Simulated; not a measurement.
# Photoemission of amorphous Li3PO4, part 3 of 7

How wide do site differences make the core lines of amorphous Li3PO4?

DFT, PBE, plane-wave PAW, scalar-relativistic; PAW set soft_1.

So far. Step 3 (Dynamics at 2400 K): Beyond half the shortest lattice vector, 3.5 Å, g(r) counts periodic images.

### 4. Dynamics at 1320 K

A short run with the thermostat set to 1320 K, starting from rest and too brief to equilibrate, lets it settle further; the cutoff and mesh are cut down, since only a plausible structure is wanted.

Contents of input.yaml:

```yaml
crystal:
  lattice:
    - [7.0445875926, 0.0, 0.0]
    - [0.0, 7.0445875926, 0.0]
    - [0.0, 0.0, 7.0445875926]
  atoms:
    - { symbol: Li, position: [0.4445212758, 0.595431479, 1.0100137549] }
    - { symbol: Li, position: [0.1910507447, 0.4871189726, 0.7184023269] }
    - { symbol: Li, position: [-0.0910716006, 0.938415044, 0.8769151832] }
    - { symbol: Li, position: [0.1371086137, 0.2020993055, 0.2245661506] }
    - { symbol: Li, position: [-0.1760266648, 0.6596191688, 0.5746104617] }
    - { symbol: Li, position: [0.2078291807, 0.8263989754, 0.7554195281] }
    - { symbol: Li, position: [0.632774064, 0.9279549458, 0.1524533857] }
    - { symbol: Li, position: [-0.3024517394, 0.399984422, 0.2239804254] }
    - { symbol: Li, position: [0.5144562592, -0.1498767835, 1.592439395] }
    - { symbol: Li, position: [0.9150118332, 0.2452544669, 0.9011223767] }
    - { symbol: Li, position: [0.0345273465, 0.838254521, 0.0958137434] }
    - { symbol: Li, position: [0.6422200973, 0.3108574679, 0.714328424] }
    - { symbol: P, position: [0.4625296023, 0.5741418734, 0.4066468878] }
    - { symbol: P, position: [0.3624700499, 1.171983741, -0.049412343] }
    - { symbol: P, position: [-0.0459395042, 1.0765812839, 0.5013691248] }
    - { symbol: P, position: [0.8004230039, 0.6053346216, 0.96368245] }
    - { symbol: O, position: [0.3037199191, 0.3727706026, -0.065581055] }
    - { symbol: O, position: [0.7554127418, 0.9747963041, 0.5316630734] }
    - { symbol: O, position: [-0.109284281, 0.5646953364, 0.1562443366] }
    - { symbol: O, position: [0.4683952862, 0.1117486958, 0.7808766777] }
    - { symbol: O, position: [-0.181744724, 1.0792341143, 0.0478446758] }
    - { symbol: O, position: [0.2868057682, 0.6659246951, 0.5190542139] }
    - { symbol: O, position: [0.687109415, 0.4027750692, -0.0320923181] }
    - { symbol: O, position: [0.2998537122, 1.0204693582, 1.0951447391] }
    - { symbol: O, position: [0.0792064542, 0.058048924, 0.7262705849] }
    - { symbol: O, position: [0.0744965845, -0.032010275, 0.3503740257] }
    - { symbol: O, position: [0.6343520549, 0.5431513138, 0.572628004] }
    - { symbol: O, position: [0.471076495, 0.7416281637, 0.2832122203] }
    - { symbol: O, position: [0.6427260844, 0.7779704444, 0.9220378506] }
    - { symbol: O, position: [0.3756412108, 0.3793500243, 0.3340123149] }
    - { symbol: O, position: [0.0096690365, 0.6421305358, 0.8748879781] }
    - { symbol: O, position: [-0.0711731251, 0.2786384582, 0.4520173747] }
kpoints:
  mp_grid: { grid: [1, 1, 1] }
scf:
  occupations: { method: fermi_dirac, width: 0.1 }
  n_extra_bands: 22
hamiltonian:
  xc: pbe
  pseudopotentials: { kind: paw, paw: { folder: soft_1 } }
output:
  forces: true
basis:
  ecutwfc: 320
md:
  timestep: 1.5
  n_steps: 396
  ensemble: nvt_langevin
  temperature: 1320
  seed: 1
```

Started as:

```bash
$ dft run input.yaml --threads 8 --pin off --max-ram 23552MiB --backend cpu --events-out ev --progress --plain --runs-dir out
```

Numbers of over 12 decimals in the logs are rounded to 6 here.

What it wrote:

```text
[...]
Crystal: 32 atoms, lattice volume = 349.596 Å³
Basis set: ecut = 320 eV, 4553 PW (Γ), exchange–correlation on 90×90×90 points (8 copies of the dense FFT grid, shifted against one another)
Bands: 98, of which v1, the nominal top of the filled ones, is band 76 counted from 1 (75 counted from 0)
Symmetry: 1 space group operations
k-points: 1
[...]
SCF iter   1: F=—  HF=-14584.481458 eV  |F-HF|=—  |Δ(HF+E_count)|=         —  Δρ=9.49e-2  dr2=3.90e1  ethr=3.10e-3  ⟨swp⟩=6.0  Hψ=444  notcnv=0  defer=8
[...]
SCF iter  11: F=-14572.990348 eV  HF=-14572.990348 eV  |F-HF|=7.86e-10  |Δ(HF+E_count)|=   2.87e-8  Δρ=2.32e-6  dr2=1.73e-8  ethr=2.11e-11  ⟨swp⟩=6.0  Hψ=363  notcnv=0
SCF 1 converged in 11 iterations: F = -14572.990348 eV  dr2 = 1.73e-8
[...]
md step     0: t =     0.00 fs  T =     0.0 K  F+E_penalty+E_count = -14572.99034838 eV  E_kin = 0.000000 eV  (11 SCF iters)
[...]
SCF iter   8: F=-14573.177314 eV  HF=-14573.177314 eV  |F-HF|=4.19e-9  |Δ(HF+E_count)|=   2.25e-8  Δρ=1.27e-6  dr2=5.76e-9  ethr=2.11e-11  ⟨swp⟩=5.0  Hψ=320  notcnv=0
SCF 2 converged in 8 iterations: F = -14573.177314 eV  dr2 = 5.76e-9
md step     1: t =     1.50 fs  T =    79.5 K  F+E_penalty+E_count = -14573.17731437 eV  E_kin = 0.329030 eV  (8 SCF iters)
[...]
SCF iter   9: F=-14573.710532 eV  HF=-14573.710532 eV  |F-HF|=7.11e-10  |Δ(HF+E_count)|=   3.01e-8  Δρ=1.91e-6  dr2=1.21e-8  ethr=2.11e-11  ⟨swp⟩=5.0  Hψ=320  notcnv=0
SCF 3 converged in 9 iterations: F = -14573.710532 eV  dr2 = 1.21e-8
md step     2: t =     3.00 fs  T =   220.8 K  F+E_penalty+E_count = -14573.71053240 eV  E_kin = 0.913310 eV  (9 SCF iters)
[... from here on, the SCF cycles and remarks between the steps are left out ...]
md step     3: t =     4.50 fs  T =   405.8 K  F+E_penalty+E_count = -14574.49064240 eV  E_kin = 1.678382 eV  (10 SCF iters)
md step     4: t =     6.00 fs  T =   624.2 K  F+E_penalty+E_count = -14575.39083496 eV  E_kin = 2.581730 eV  (10 SCF iters)
md step     5: t =     7.50 fs  T =   798.0 K  F+E_penalty+E_count = -14576.29087704 eV  E_kin = 3.300916 eV  (7 SCF iters)
md step     6: t =     9.00 fs  T =  1013.1 K  F+E_penalty+E_count = -14577.13459266 eV  E_kin = 4.190578 eV  (8 SCF iters)
md step     7: t =    10.50 fs  T =  1240.3 K  F+E_penalty+E_count = -14577.89804253 eV  E_kin = 5.130386 eV  (7 SCF iters)
md step     8: t =    12.00 fs  T =  1416.9 K  F+E_penalty+E_count = -14578.55005120 eV  E_kin = 5.860578 eV  (8 SCF iters)
md step     9: t =    13.50 fs  T =  1578.3 K  F+E_penalty+E_count = -14579.06769216 eV  E_kin = 6.528190 eV  (8 SCF iters)
md step    10: t =    15.00 fs  T =  1718.2 K  F+E_penalty+E_count = -14579.43779279 eV  E_kin = 7.106998 eV  (10 SCF iters)
md step    11: t =    16.50 fs  T =  1832.0 K  F+E_penalty+E_count = -14579.68321903 eV  E_kin = 7.577618 eV  (7 SCF iters)
md step    12: t =    18.00 fs  T =  1819.2 K  F+E_penalty+E_count = -14579.78460509 eV  E_kin = 7.524905 eV  (8 SCF iters)
md step    13: t =    19.50 fs  T =  1816.5 K  F+E_penalty+E_count = -14579.73038019 eV  E_kin = 7.513690 eV  (8 SCF iters)
md step    14: t =    21.00 fs  T =  1849.0 K  F+E_penalty+E_count = -14579.53439651 eV  E_kin = 7.647850 eV  (8 SCF iters)
md step    15: t =    22.50 fs  T =  1705.7 K  F+E_penalty+E_count = -14579.22460996 eV  E_kin = 7.055477 eV  (8 SCF iters)
md step    16: t =    24.00 fs  T =  1593.0 K  F+E_penalty+E_count = -14578.87035424 eV  E_kin = 6.588957 eV  (8 SCF iters)
md step    17: t =    25.50 fs  T =  1576.9 K  F+E_penalty+E_count = -14578.50875365 eV  E_kin = 6.522703 eV  (8 SCF iters)
md step    18: t =    27.00 fs  T =  1432.6 K  F+E_penalty+E_count = -14578.16378229 eV  E_kin = 5.925637 eV  (7 SCF iters)
md step    19: t =    28.50 fs  T =  1364.0 K  F+E_penalty+E_count = -14577.88222711 eV  E_kin = 5.641794 eV  (7 SCF iters)
md step    20: t =    30.00 fs  T =  1224.5 K  F+E_penalty+E_count = -14577.68058983 eV  E_kin = 5.064777 eV  (10 SCF iters)
md step    21: t =    31.50 fs  T =  1188.3 K  F+E_penalty+E_count = -14577.58922712 eV  E_kin = 4.915316 eV  (7 SCF iters)
md step    22: t =    33.00 fs  T =  1178.4 K  F+E_penalty+E_count = -14577.64162952 eV  E_kin = 4.874443 eV  (8 SCF iters)
md step    23: t =    34.50 fs  T =  1258.6 K  F+E_penalty+E_count = -14577.81504041 eV  E_kin = 5.205985 eV  (7 SCF iters)
md step    24: t =    36.00 fs  T =  1299.6 K  F+E_penalty+E_count = -14578.09365750 eV  E_kin = 5.375642 eV  (8 SCF iters)
md step    25: t =    37.50 fs  T =  1437.6 K  F+E_penalty+E_count = -14578.46200399 eV  E_kin = 5.946319 eV  (8 SCF iters)
md step    26: t =    39.00 fs  T =  1535.7 K  F+E_penalty+E_count = -14578.87497372 eV  E_kin = 6.352229 eV  (7 SCF iters)
md step    27: t =    40.50 fs  T =  1688.3 K  F+E_penalty+E_count = -14579.27741517 eV  E_kin = 6.983208 eV  (7 SCF iters)
md step    28: t =    42.00 fs  T =  1763.1 K  F+E_penalty+E_count = -14579.60225031 eV  E_kin = 7.292603 eV  (7 SCF iters)
md step    29: t =    43.50 fs  T =  1832.5 K  F+E_penalty+E_count = -14579.81990848 eV  E_kin = 7.579621 eV  (7 SCF iters)
md step    30: t =    45.00 fs  T =  1872.7 K  F+E_penalty+E_count = -14579.91799099 eV  E_kin = 7.746111 eV  (10 SCF iters)
md step    31: t =    46.50 fs  T =  1861.2 K  F+E_penalty+E_count = -14579.92578775 eV  E_kin = 7.698673 eV  (7 SCF iters)
md step    32: t =    48.00 fs  T =  1893.3 K  F+E_penalty+E_count = -14579.85847454 eV  E_kin = 7.831450 eV  (7 SCF iters)
md step    33: t =    49.50 fs  T =  1901.9 K  F+E_penalty+E_count = -14579.71015050 eV  E_kin = 7.866714 eV  (8 SCF iters)
md step    34: t =    51.00 fs  T =  1868.2 K  F+E_penalty+E_count = -14579.49147331 eV  E_kin = 7.727674 eV  (7 SCF iters)
md step    35: t =    52.50 fs  T =  1851.1 K  F+E_penalty+E_count = -14579.23576808 eV  E_kin = 7.656765 eV  (8 SCF iters)
md step    36: t =    54.00 fs  T =  1749.5 K  F+E_penalty+E_count = -14578.98949484 eV  E_kin = 7.236324 eV  (7 SCF iters)
md step    37: t =    55.50 fs  T =  1692.5 K  F+E_penalty+E_count = -14578.81706116 eV  E_kin = 7.000600 eV  (8 SCF iters)
md step    38: t =    57.00 fs  T =  1709.7 K  F+E_penalty+E_count = -14578.75110283 eV  E_kin = 7.071797 eV  (7 SCF iters)
md step    39: t =    58.50 fs  T =  1727.1 K  F+E_penalty+E_count = -14578.77742425 eV  E_kin = 7.143781 eV  (7 SCF iters)
[...]
md step    59: t =    88.50 fs  T =  1559.2 K  F+E_penalty+E_count = -14579.18326085 eV  E_kin = 6.449275 eV  (7 SCF iters)
md step    60: t =    90.00 fs  T =  1554.3 K  F+E_penalty+E_count = -14579.28821549 eV  E_kin = 6.429015 eV  (10 SCF iters)
md step    61: t =    91.50 fs  T =  1545.8 K  F+E_penalty+E_count = -14579.40839596 eV  E_kin = 6.393720 eV  (7 SCF iters)
md step    62: t =    93.00 fs  T =  1526.6 K  F+E_penalty+E_count = -14579.45871381 eV  E_kin = 6.314482 eV  (7 SCF iters)
md step    63: t =    94.50 fs  T =  1572.8 K  F+E_penalty+E_count = -14579.44292797 eV  E_kin = 6.505458 eV  (8 SCF iters)
md step    64: t =    96.00 fs  T =  1598.6 K  F+E_penalty+E_count = -14579.38204037 eV  E_kin = 6.612127 eV  (7 SCF iters)
md step    65: t =    97.50 fs  T =  1540.3 K  F+E_penalty+E_count = -14579.25224894 eV  E_kin = 6.371189 eV  (8 SCF iters)
md step    66: t =    99.00 fs  T =  1448.9 K  F+E_penalty+E_count = -14579.10012429 eV  E_kin = 5.993100 eV  (7 SCF iters)
md step    67: t =   100.50 fs  T =  1424.2 K  F+E_penalty+E_count = -14578.99661699 eV  E_kin = 5.891096 eV  (7 SCF iters)
md step    68: t =   102.00 fs  T =  1417.6 K  F+E_penalty+E_count = -14578.97778182 eV  E_kin = 5.863449 eV  (7 SCF iters)
md step    69: t =   103.50 fs  T =  1333.8 K  F+E_penalty+E_count = -14579.02540305 eV  E_kin = 5.517011 eV  (7 SCF iters)
[...]
SCF iter   9: F=-14579.116221 eV  HF=-14579.116221 eV  |F-HF|=7.05e-9  |Δ(HF+E_count)|=   1.36e-8  Δρ=1.68e-6  dr2=8.93e-9  ethr=2.11e-11  ⟨swp⟩=6.0  Hψ=335  notcnv=0
SCF 71 converged in 9 iterations: F = -14579.116221 eV  dr2 = 8.93e-9
[...]
md step    70: t =   105.00 fs  T =  1336.5 K  F+E_penalty+E_count = -14579.11622108 eV  E_kin = 5.528007 eV  (9 SCF iters)
SCF iter   1: F=—  HF=-14579.188797 eV  |F-HF|=—  |Δ(HF+E_count)|=         —  Δρ=7.30e-4  dr2=9.29e-4  ethr=6.47e-6  ⟨swp⟩=5.0  Hψ=267  notcnv=0  defer=12
[...]
SCF iter   5: F=—  HF=-14579.188735 eV  |F-HF|=—  |Δ
```

Wall time 3.1 min (8 threads of Arm Neoverse V1, shared host); peak memory 0.41 GiB.

The trajectory, sampled:

```tsv
time (fs)	T (K)	potential (meV/atom)
0.0	0	0.0
39.0	1536	-183.9
79.5	1582	-198.4
118.5	1430	-208.5
159.0	1543	-189.0
198.0	1486	-244.6
237.0	1575	-279.7
277.5	1097	-258.1
316.5	1368	-263.7
357.0	1207	-265.6
396.0	1422	-269.7
435.0	1248	-274.3
475.5	1126	-290.0
514.5	1159	-299.5
555.0	1359	-284.7
594.0	1416	-242.0
```

Mean square displacement at the end: Li 2.7 Å², P 0.23 Å², O 1.5 Å².

Positions (Å) and forces (eV/Å) at 594.0 fs:

```xyz
32
Lattice="7.045 0.000 0.000 0.000 7.045 0.000 0.000 0.000 7.045" Properties=species:S:1:pos:R:3:forces:R:3 pbc="T T T"
Li    0.202    2.571    8.552   -0.296   -0.607   -0.461
Li    0.537    3.498    4.901    0.507   -0.467    0.263
Li   -1.460    7.331    6.352   -1.549   -2.262    0.227
Li    2.627    0.523    2.508   -0.193   -0.395   -0.055
Li   -0.425    4.363    2.931   -0.239    0.258    0.221
Li    2.241    3.973    7.037    0.345   -0.253   -0.193
Li    4.851    6.249    1.894   -0.066    0.212   -1.146
Li   -2.558    2.234    1.420    0.626   -0.474   -0.994
Li    3.816   -1.180   11.354   -0.095   -0.108    1.444
Li    6.039    2.155    6.397   -0.023    0.595    0.248
Li    0.185    6.936    1.325   -0.056   -0.211    0.048
Li    3.834    2.383    4.653    0.272    0.446    0.330
P     2.710    4.052    3.020   -0.093    2.414    1.042
P     1.634    8.109   -0.817   -4.020    1.572    0.420
P    -0.628    7.468    4.032    1.141    2.715    1.526
P     5.133    4.393    6.516   -1.533   -2.651   -4.472
O     0.791    2.390   -0.485    2.497    0.592    0.010
O     4.984    7.307    4.428   -1.769   -0.486    0.568
O    -0.877    4.327    0.529    2.581   -0.883    3.215
O     2.526    1.076    5.055    1.209   -0.279   -0.746
O    -1.381    7.754    0.978   -0.134    1.333    0.611
O     2.619    4.012    4.579   -1.977    1.067   -0.482
O     4.043    3.191   -0.408    1.787   -0.399    0.631
O     1.993    7.519    7.594   -0.367   -0.547   -0.431
O     0.180    0.413    5.510    0.155   -1.538    0.710
O    -0.093   -0.728    3.283    1.232   -2.311   -2.694
O     3.091    5.573    2.583    0.198   -1.009    0.509
O     1.504    3.583    2.212   -1.309    0.702   -0.113
O     4.347    5.632    6.631   -1.304    2.841   -0.586
O     3.816    3.070    2.799    2.111   -1.708   -1.105
O    -1.193    4.083    5.015   -1.178    0.731    2.645
O    -0.461    1.851    3.584    1.542    1.109   -1.189
```

From the last frames. Pair distribution g(r) against r; read off at these points:

```tsv
r (Å)	O–O	O–Li	O–P	Li–Li	Li–P
0.03	0	0	0	0	0
0.22	0	0	0	0	0
0.40	0	0	0	0	0
0.59	0	0	0	0	0
0.83	0	0	0	0	0
1.02	0	0	0	0	0
1.20	0	0	0	0	0
1.39	0	0	0	0	0
1.57	0	0	9.63	0	0
1.76	0	2.09	1.71	0	0
2.00	0	3.88	0	0.390	0
2.19	0	2.15	0	0	0
2.37	0.391	1.04	0	1.11	0.835
2.56	3.50	0.763	0	3.23	0.898
2.74	0.703	0.586	0	3.12	0.312
2.93	1.59	0.960	0	0.914	4.11
3.17	1.49	0.612	0.700	0.933	2.68
3.36	1.02	0.911	0.547	0.833	0.833
3.42	1.36	0.628	0.904	0.870	1.61
3.54	1.47	1.01	1.89	0.811	2.06
3.73	0.412	0.528	0.634	0.282	0.254
3.91	0.949	1.71	1.27	0.716	0.690
4.10	0.184	1.57	0.944	0.839	1.12
4.35	0.607	1.26	1.21	0.622	0.0622
4.53	1.22	1.19	0.988	0.573	0.630
4.72	0.971	0.502	1.63	0.846	0.687
4.78	1.24	0.760	1.43	0.755	0.412
4.90	0.973	0.746	0.551	1.93	0.881
```

Beyond half the shortest lattice vector, 3.5 Å, g(r) counts periodic images.

This step gave:

| Quantity | Value |
| --- | --- |
| free energy | -14580.7332 eV |
| Fermi energy | 5.289 eV |
| gap by band count | 3.483 eV |

[end of part 3 of 7]

[Logs are printed without paths, hosts, clocks, repeated set-up lines and the standing remarks that a program may print on its own settings, such as how far it seeks lower states.]

[Hosts, paths, dates, database ids (printed as entryN), source tags and the programs' standing remarks are cut or masked in the printed files.]

[Maps of the electrostatic potential energy from the program leave out the sawtooth potential of an applied field or a dipole correction, so their vacuum need not be flat; work functions include it.]
